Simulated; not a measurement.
# C(111) with OH on 25 % of the top atoms and H on the rest: bands and core levels, part 2 of 4

Aim: core-level components, unfolded bands and work function of C(111) with OH on 25 % of the top atoms and H on the rest.

DFT, PBE, plane-wave PAW, scalar-relativistic; PAW set soft_1.

So far, gap on the k-mesh (eV): step 2 (relaxation) 2.86.

## Step 3: Layer-resolved bands, DOS and potential

This is the main run. States are solved along the surface zone's path and weighed by where they lie along the normal, since photoemission sees the top layers. The cell holds 4 small cells, so the bands are unfolded.

The input, input.yaml:

```yaml
crystal:
  lattice:
    - [5.044499777, 0.0, 0.0]
    - [2.5222498885, 4.3686649563, 0.0]
    - [0.0, 0.0, 21.5136689229]
  atoms:
    - { symbol: H, position: [0.0995278471, 0.0855132236, 0.6759612132] }
    - { symbol: O, position: [-0.0110002066, -0.0106853473, 0.6594640159] }
    - { symbol: H, position: [0.5057942567, -0.0003999929, 0.6428522553] }
    - { symbol: H, position: [-0.0004334381, 0.5051243896, 0.6428416199] }
    - { symbol: H, position: [0.4994900669, 0.4988412931, 0.6428378978] }
    - { symbol: C, position: [-0.0005089176, -0.0006588685, 0.5925499687] }
    - { symbol: C, position: [0.499575412, 0.0003351532, 0.5915054069] }
    - { symbol: C, position: [0.000403464, 0.499436586, 0.5915128326] }
    - { symbol: C, position: [0.4997971995, 0.4995934967, 0.5916505983] }
    - { symbol: C, position: [0.8327196616, 0.3336647001, 0.5689097471] }
    - { symbol: C, position: [0.3333705858, 0.3333083285, 0.5686395643] }
    - { symbol: C, position: [0.8330528083, 0.8328757397, 0.5688376402] }
    - { symbol: C, position: [0.3337831796, 0.8325661378, 0.5689309566] }
    - { symbol: C, position: [0.8336965346, 0.3326614698, 0.4967360404] }
    - { symbol: C, position: [0.333311282, 0.3332586818, 0.4966221269] }
    - { symbol: C, position: [0.8336693126, 0.8336363527, 0.4967075825] }
    - { symbol: C, position: [0.3327074054, 0.8336585463, 0.496742375] }
    - { symbol: C, position: [0.1666618084, 0.1666332038, 0.4727253679] }
    - { symbol: C, position: [0.6666647062, 0.1666978666, 0.4727298816] }
    - { symbol: C, position: [0.1667313956, 0.6666301092, 0.4727339065] }
    - { symbol: C, position: [0.6666733907, 0.6666366286, 0.4728963346] }
    - { symbol: C, position: [0.166666667, 0.166666667, 0.400901033] }
    - { symbol: C, position: [0.666666667, 0.166666667, 0.400901033] }
    - { symbol: C, position: [0.166666667, 0.666666667, 0.400901033] }
    - { symbol: C, position: [0.666666667, 0.666666667, 0.400901033] }
    - { symbol: C, position: [0.0, 0.0, 0.376969639] }
    - { symbol: C, position: [0.5, 0.0, 0.376969639] }
    - { symbol: C, position: [0.0, 0.5, 0.376969639] }
    - { symbol: C, position: [0.5, 0.5, 0.376969639] }
    - { symbol: H, position: [0.0, 0.0, 0.325374534] }
    - { symbol: H, position: [0.5, 0.0, 0.325374534] }
    - { symbol: H, position: [0.0, 0.5, 0.325374534] }
    - { symbol: H, position: [0.5, 0.5, 0.325374534] }
kpoints:
  mp_grid: { grid: [6, 6, 1] }
scf:
  occupations: { method: fermi_dirac, width: 0.02 }
  n_extra_bands: 23
hamiltonian:
  xc: pbe
  pseudopotentials: { kind: paw, paw: { folder: soft_1 } }
output:
  forces: true
  write_potential: true
  volumetric_format: []
  dos:
    projected:
      site_lists:
        adsorbate: [1, 0, 2, 3, 4]
        layer_1: [5, 6, 7, 8]
        layer_2: [9, 10, 11, 12]
        layer_3: [13, 14, 15, 16]
        middle: [17, 18, 19, 20]
        other_layers: [21, 22, 23, 24, 25, 26, 27, 28, 29, 30, 31, 32]
    de: 0.05
    e_range: [-30, 12]
    method: { smearing: { sigma: 0.12, scheme: gaussian } }
  eigenstates:
    kpoints:
      - [0.33333333, -0.33333333, 0.0]
      - [0.25, -0.375, 0.0]
      - [0.16666667, -0.41666667, 0.0]
      - [0.08333333, -0.45833333, 0.0]
      - [0.0, 0.5, 0.0]
      - [-0.08333333, 0.45833333, 0.0]
      # [... 29 more points ...]
      - [0.25, 0.5, 0.0]
      - [0.29166667, -0.41666667, 0.0]
    e_range: [-8.0, 6.0]
    unfold:
      supercell_matrix: [[2, 0, 0], [0, 2, 0], [0, 0, 1]]
      layers:
        axis: 3
        edges: [0.139446, 0.429026, 0.429126, 0.571425, 0.571525, 0.861887]
efield:
  axis: 3
  dipole_correction: true
```

The run is started by

```sh
$ dft run input.yaml --threads 4 --pin off --max-ram 11264MiB --backend cpu --events-out ev --progress --plain --runs-dir out
```

Numbers of over 12 decimals in the logs are rounded to 6 here.

The program printed:

```text
[...]
Crystal: 33 atoms, lattice volume = 474.112 Å³
Basis set: ecut = 420 eV, 9317 PW (Γ), exchange–correlation on 72×72×288 points (8 copies of the dense FFT grid, shifted against one another)
Bands: 78, of which v1, the nominal top of the filled ones, is band 55 counted from 1 (54 counted from 0)
Symmetry: 1 space group operations
[...]
k-points: 20 of 36 (time reversal used)
[...]
SCF iter   1: F=—  HF=-6727.170045 eV  |F-HF|=—  |Δ(HF+E_count)|=         —  Δρ=8.92e-2  dr2=3.41e1  ethr=3.10e-3  p=0.000 e·Å  D=3.88e-7 V/Å  ΔV_dip=-0.00 eV  dr2_dipole=1.22e-2  V_vac-E_F(+/−)=7.08/7.08 eV  ⟨swp⟩=9.6  Hψ=9899  notcnv=0  defer=129
[...]
SCF iter  10: F=-6715.433025 eV  HF=-6715.433025 eV  |F-HF|=4.42e-9  |Δ(HF+E_count)|=   1.86e-7  Δρ=2.89e-6  dr2=3.01e-8  ethr=9.09e-11  p=-0.064 e·Å  D=-2.43e-2 V/Å  ΔV_dip=0.52 eV  dr2_dipole=2.95e-10  V_vac-E_F(+/−)=2.77/2.24 eV  ⟨swp⟩=38.8  Hψ=22698  notcnv=0
SCF 1 converged in 10 iterations: F = -6715.433025 eV  dr2 = 3.01e-8
[...]
NSCF: frozen V_eff on 37 k-points
efield: sawtooth ramp at fractional position 0.9507 (kept from the solve that this one continues, or follows in the run), width 0.1000; the density the first Hamiltonian is built on has a dipole p = -0.064 e·Å; the dipole correction subtracts the counter field D = -2.43e-2 V/Å, which shifts the + side's vacuum level by +0.52 eV against the − side's; the planar-averaged density in the ramp window peaks in size at 8.4e-6 e/Å³
[...]
SCF converged after 10 iterations
Free energy (F): -6715.433025 eV
[...]
Internal energy: -6715.433025 eV  (E = F + TS)
E sigma→0 (E₀):  -6715.433025 eV
Fermi energy:    2.774855 eV
Dipole field:    D = -0.024332 V/Å  (p = -0.063753 e·Å, saw-weighted, corrected)
Work function:   Φ+ = 2.7660 eV   Φ− = 2.2425 eV
[...]
--- Forces (eV/Å), atoms counted from 1 ---
  atom   1  H      0.00062466     0.00395187     0.00319427
  atom   2  O     -0.00131894    -0.00011851    -0.00976328
  atom   3  H     -0.00212883     0.00193218     0.00500667
  atom   4  H      0.00072319    -0.00167664     0.00386994
  atom   5  H      0.00216129     0.00045453     0.00514595
  atom   6  C     -0.00009873    -0.00033360    -0.00015677
  atom   7  C     -0.00014314     0.00003424    -0.00036168
  atom   8  C     -0.00024246    -0.00064021     0.00081391
  atom   9  C      0.00033417     0.00007073    -0.00123417
  atom  10  C     -0.00068757     0.00047030    -0.00072671
  atom  11  C      0.00039107     0.00038921    -0.00058886
  atom  12  C     -0.00234165    -0.00092310    -0.00066676
  atom  13  C      0.00015398    -0.00045166    -0.00086738
  atom  14  C     -0.00042740    -0.00018583    -0.00121097
  atom  15  C      0.00019325    -0.00014347    -0.00135420
  atom  16  C      0.00130100     0.00046361    -0.00062826
  atom  17  C     -0.00049470    -0.00032117    -0.00108862
  atom  18  C      0.00002507    -0.00033097    -0.00067851
  atom  19  C     -0.00011268    -0.00010187    -0.00004763
  atom  20  C     -0.00000862    -0.00007772     0.00002354
  atom  21  C     -0.00018121    -0.00009833     0.00077017
  atom  22  C     -0.01123691    -0.00839999    -0.90419584
  atom  23  C      0.00996447    -0.00676305    -0.90355740
  atom  24  C      0.00081205     0.01122507    -0.90218886
  atom  25  C      0.00165581     0.00125924    -0.83863078
  atom  26  C      0.00069862     0.00049834     0.76269458
  atom  27  C     -0.00055402     0.00107590     0.77980343
  atom  28  C      0.00058165    -0.00104715     0.78095842
  atom  29  C      0.00000903    -0.00009828     0.78232540
  atom  30  H     -0.00042071    -0.00036769     0.10966689
  atom  31  H      0.00030106    -0.00116039     0.11099949
  atom  32  H     -0.00075928     0.00074957     0.11113866
  atom  33  H      0.00123264     0.00066741     0.11151941
  max |Σ_I F_I| component: 1.59e-5 eV/Å
--- Band table (eV; the first three rows and the last of 20) ---
  k-point 0: bands = [... 51 lower, 0.2623, 0.3308, 1.3132, 1.3413, 4.2040, 4.4783, 5.5908, 6.3424, ... 19 higher]
  k-point 1: bands = [... 51 lower, -0.1622, -0.0228, 0.6345, 1.0621, 4.3759, 4.6394, 5.7804, 6.4999, ... 19 higher]
  k-point 2: bands = [... 51 lower, -0.8575, -0.6679, -0.2153, 0.4130, 4.8663, 5.0937, 6.3195, 6.4088, ... 19 higher]
  k-point 19: bands = [... 51 lower, -0.7055, -0.6178, -0.3621, -0.1931, 5.6038, 5.6212, 5.7225, 6.4140, ... 19 higher]
```

Run time: 2.9 min. Hardware: 4 threads of Intel Xeon at 2.50GHz (Skylake/Cascade Lake), shared host; peak memory 1.9 GiB; 9.6 min of CPU time.

This step gave:

```yaml
zero_of_energy: valence-band maximum
share_of_occupied_states_in_no_projected_shell: 0.004 of the occupied states in the window
```

A(k,E), total over k along the path and E. Zero: valence-band maximum.

Values in eV⁻¹, 12 rows by 16 columns, each cell a mean:
```
0.73 0.92 0.77 1.37 1.78 1.96 2.68 2.37 1.33 1.64 1.40 1.64 1.24 1.04 0.77 0.71
0.18 0.14 0.64 0.87 1.24 1.11 0.98 1.06 1.46 1.45 1.43 1.04 1.15 0.50 0.25 0.22
0.11 0.12 0.16 0.80 1.00 0.90 1.07 1.00 0.81 1.11 0.51 0.14 0.09 0.05 0.06 0.10
0.01 0.02 0.03 0.06 0.57 1.35 1.37 1.38 1.18 0.24 0.09 0.08 0.07 0.06 0.03 0.01
0.01 0.01 0.01 0.03 0.06 0.14 0.27 0.21 0.10 0.05 0.03 0.02 0.02 0.02 0.01 0.01
0.01 0.01 0.02 0.03 0.05 0.09 0.18 0.14 0.07 0.04 0.03 0.02 0.02 0.01 0.01 0.01
0.01 0.02 0.02 0.04 0.11 0.82 1.66 1.43 0.42 0.08 0.04 0.03 0.03 0.03 0.02 0.01
0.07 0.07 0.12 0.45 1.04 2.11 2.48 2.38 1.73 0.95 0.22 0.12 0.10 0.08 0.07 0.07
0.21 0.25 0.72 0.72 1.61 1.98 1.66 1.83 1.85 1.43 1.54 1.08 0.74 0.39 0.25 0.21
0.32 0.77 0.53 1.38 1.63 1.07 0.24 0.44 1.42 1.35 1.09 1.29 1.36 1.39 0.78 0.31
1.95 1.25 1.53 1.82 1.82 0.89 0.73 0.74 1.33 1.70 1.62 1.45 1.31 1.12 1.19 1.89
1.02 1.01 1.39 1.19 0.81 0.23 0.23 0.22 0.37 0.90 0.78 1.17 1.34 1.51 1.69 1.14
```
Columns: k along the path (Å⁻¹) from 0 to 3.93; rows upwards: E (eV) from -6.27 to 7.13.

A(k,E), top over k along the path and E. Zero: valence-band maximum.

Values in eV⁻¹, 12 rows by 16 columns, each cell a mean:
```
0.14 0.18 0.28 0.31 0.46 0.54 0.70 0.64 0.38 0.44 0.43 0.49 0.33 0.23 0.16 0.13
0.11 0.07 0.15 0.37 0.32 0.33 0.30 0.33 0.40 0.43 0.45 0.22 0.22 0.12 0.13 0.14
0.08 0.09 0.11 0.26 0.42 0.15 0.16 0.15 0.23 0.37 0.11 0.04 0.03 0.02 0.04 0.07
0.01 0.01 0.01 0.02 0.15 0.54 0.58 0.57 0.42 0.06 0.04 0.05 0.04 0.04 0.02 0.01
0.00 0.00 0.01 0.01 0.02 0.04 0.06 0.05 0.03 0.01 0.01 0.01 0.01 0.01 0.00 0.00
0.00 0.00 0.01 0.01 0.01 0.02 0.04 0.03 0.02 0.01 0.01 0.01 0.01 0.01 0.00 0.00
0.01 0.01 0.01 0.01 0.03 0.16 0.33 0.28 0.08 0.02 0.01 0.01 0.01 0.01 0.01 0.01
0.05 0.05 0.06 0.13 0.24 0.51 0.67 0.64 0.40 0.22 0.08 0.06 0.05 0.05 0.05 0.05
0.16 0.16 0.23 0.22 0.42 0.51 0.36 0.40 0.50 0.42 0.39 0.31 0.26 0.19 0.18 0.16
0.15 0.21 0.18 0.36 0.45 0.26 0.11 0.16 0.36 0.33 0.35 0.35 0.32 0.32 0.22 0.15
0.44 0.36 0.42 0.51 0.52 0.31 0.27 0.27 0.41 0.50 0.44 0.45 0.46 0.39 0.34 0.43
0.31 0.25 0.37 0.36 0.21 0.11 0.11 0.11 0.12 0.26 0.22 0.31 0.36 0.43 0.45 0.33
```
Columns: k along the path (Å⁻¹) from 0 to 3.93; rows upwards: E (eV) from -6.27 to 7.13.

A(k,E), middle over k along the path and E. Zero: valence-band maximum.

Ten even steps from '_' (0.00 eV⁻¹) to '@' (1.41 eV⁻¹), each cell a mean:
```
::::::..__..--==++==++@@@@@@**::....::::::::::..::::..::::::
______..________..::----------::::::....::------====::..____
______________________________....::----..::==**==..________
______________________________________..--::....____________
____________________________________________________________
____________________________________________________________
____________________________________________________________
____________________________________________________________
____________________________________________________________
____________________________________________________________
____________________________________________________________
____________________..==##++..______________________________
__________________..++++--==**==..__________________________
______________..--++====++++======::________________________
__________..------++####@@##****++**++::____________________
________..--::::++++++@@**%%%%==--::==**==::......__________
______::::....====--##::__..==**++::::::==****++==..________
____::::__..======++--______::--++**..::::::::--==++--::____
::----::::++**++==++__________----++##--::::::::..::--==--::
%%++--::--====--++--::::::::::::----==****==::::::....::++%%
==--::--==--::----..____________--..::..--++****==--::--====
..::..--::::::==::________________--..::..::::::====++==::..
```
Columns: k along the path (Å⁻¹) from 0 to 3.93; rows upwards: E (eV) from -6.27 to 7.13.

A(k,E), bottom over k along the path and E. Zero: valence-band maximum.

Ten even steps from '_' (0.00 eV⁻¹) to '@' (1.24 eV⁻¹), each cell a mean:
```
++++++==....--======--++****==::::--======++====--..::==++++
____..==++....::::::----------::::--::::==**++======--..____
________--++......::..........::::::::--==::----::..________
__________==**__......::::::........::**--::..______________
____________--**..__............__--##::____________________
______________--##--..________..****..______________________
________________..**##**==++####--__________________________
____________________..--++==::______________________________
____________________________________________________________
____________________________________________________________
____________________________________________________________
______________________--++==..______________________________
__________________..==++--==++--..__________________________
______________..::==++%%@@@@**----..________________________
____________::::--++%%**++++%%%%====--..____________________
________..::..::==**==--::--====++----==--..________________
______..::__..====----______..====--==::--======--..________
____::::____==--==--..________::----::==--::----====--..____
..::::::--++++++==--__________..==--==----======--::------..
%%**==::--========--::::::::::----++----====----==--::--++%%
==------++--::--::..____________..::::....--======++==--====
..::::==--::==::__________________::::::::::::..::::****::..
```
Columns: k along the path (Å⁻¹) from 0 to 3.93; rows upwards: E (eV) from -6.27 to 7.13.

Peaks of A(k,E) at the labelled points: for each region the eleven nearest the zero at most, each over 6 % of that point's highest, less those above the energy where the solved bands run out; weight and spread sum the levels within three half widths or 0.3 eV, so near peaks share levels. Peaks of the spectral function, the first 40 of 106 rows:

```tsv
point	weight on	E (eV)	A (1/eV)	weight near the peak	rms spread of levels (eV)
K	total	-6.17	0.648	0.542	0.222
K	total	-5.75	0.993	1.032	0.305
K	total	-5.39	1.725	1.741	0.282
K	total	-4.93	4.036	2.55	0.157
K	total	-3.59	0.32	0.133	0.175
K	total	-2.43	0.462	0.221	0.136
K	total	4.51	0.26	0.115	0.037
K	total	5.71	0.371	0.225	0.154
K	total	7.09	2.239	1.221	0.086
K	top	-5.77	0.405	0.425	0.308
K	top	-5.41	0.473	0.354	0.247
K	top	-4.91	0.553	0.397	0.186
K	top	-4.59	0.54	0.486	0.231
K	top	-4.39	0.491	0.365	0.192
K	top	-3.57	0.203	0.105	0.169
K	top	-2.43	0.388	0.194	0.134
K	top	-1.63	0.138	0.075	0.169
K	top	4.51	0.211	0.096	0.037
K	top	5.41	0.183	0.16	0.157
K	top	5.71	0.238	0.16	0.157
K	middle	-6.17	0.201	0.142	0.214
K	middle	-4.93	1.797	1.136	0.154
K	middle	7.09	0.574	0.314	0.093
K	bottom	-5.37	0.628	0.758	0.264
K	bottom	-4.93	1.691	1.016	0.138
K	bottom	7.09	1.33	0.716	0.065
Γ	total	-5.01	1.321	0.972	0.16
Γ	total	-4.75	1.177	0.993	0.172
Γ	total	-1.97	4.167	2.129	0.132
Γ	total	-1.47	2.879	1.94	0.195
Γ	total	-1.05	4.366	2.896	0.201
Γ	total	-0.01	4.315	1.984	0.014
Γ	total	2.87	2.586	1.813	0.137
Γ	total	3.11	2.349	1.813	0.137
Γ	total	4.25	2.243	0.972	0
Γ	total	4.99	2.14	0.905	0
Γ	total	5.45	0.802	0.286	0.125
Γ	top	-4.75	0.41	0.368	0.204
Γ	top	-4.13	0.111	0.045	0.163
Γ	top	-3.49	0.178	0.077	0.119
```

The DOS has structure finer than the step of the table below, so its rows give means over 1 eV, whole bins alone (the curve runs from -23.4 to 7.86 eV). Peaks (eV: height): total -4.8: 15.7, -4.4: 14.4, 7.2: 13.4, 7.6: 17.4; C 2p -6.0: 10.2, -4.8: 12.8, -4.4: 11.1, -2.8: 9.21; C 2s -15.9: 3.40, -15.5: 4.74, -14.6: 6.11, -13.5: 3.50; H 1s -4.4: 1.78, 4.2: 1.46, 5.8: 1.45, 7.6: 1.44; O 2p -8.7: 0.918, -8.2: 0.523, -4.5: 0.941, -2.4: 1.57.

DOS against E, zero at the valence-band maximum; means over each step; values in states/eV/cell:

```tsv
E (eV)	total	C 2p	C 2s	H 1s	O 2p	O 2s
-22	1.45	0.159	0.227	0.167	0.0457	0.844
-21	0.558	0.0635	0.0870	0.0629	0.0174	0.323
-20	1.05	0.221	0.764	0.0266	0.00154	0.0328
-19	1.48	0.448	0.952	0.0387	0.00217	0.0257
-18	2.66	0.903	1.61	0.0831	0.00517	0.0355
-17	2.81	1.07	1.62	0.0745	0.00715	0.0237
-16	4.33	1.60	2.52	0.136	0.0155	0.0312
-15	4.36	1.65	2.50	0.132	0.0232	0.0248
-14	3.46	1.36	1.91	0.123	0.0273	0.0152
-13	3.18	1.38	1.58	0.161	0.0393	0.0103
-12	4.06	2.42	1.35	0.188	0.0603	0.00743
-11	6.00	3.78	1.70	0.310	0.148	0.0144
-10	4.58	2.78	1.37	0.249	0.139	0.00705
-9	4.20	2.55	0.859	0.318	0.436	0.00831
-8	8.30	6.14	1.07	0.713	0.294	0.0212
-7	7.07	5.57	0.695	0.474	0.258	0.0362
-6	9.94	8.26	0.633	0.583	0.381	0.0412
-5	11.4	8.98	0.590	1.05	0.673	0.0629
-4	10.5	8.59	0.346	0.760	0.693	0.0568
-3	8.84	7.62	0.183	0.366	0.632	0.0131
-2	6.74	5.30	0.118	0.397	0.888	0.00315
-1	2.60	2.32	0.0528	0.111	0.0964	9.8e-4
0	0.446	0.439	3.7e-4	3.1e-4	0.00329	9.3e-5
1	0	0	0	0	0	0
2	0	0	0	3.6e-6	0	0
3	1.24	0.145	0.0562	0.307	0.0129	0.0209
4	3.03	0.359	0.185	0.839	0.0710	0.0753
5	4.31	0.745	0.490	0.663	0.0365	0.0251
6	9.53	2.81	1.49	0.959	0.116	0.0502
7	11.9	4.57	1.52	0.761	0.111	0.0317
```

(Part 2 of 4 ends here.)

[Logs are printed without paths, hosts, clocks, repeated set-up lines and the standing remarks that a program may print on its own settings, such as how far it seeks lower states.]

[Hosts, paths, dates, database ids (printed as entryN), source tags and the programs' standing remarks are cut or masked in the printed files.]

[Maps of the electrostatic potential energy from the program leave out the sawtooth potential of an applied field or a dipole correction, so their vacuum need not be flat; work functions include it.]
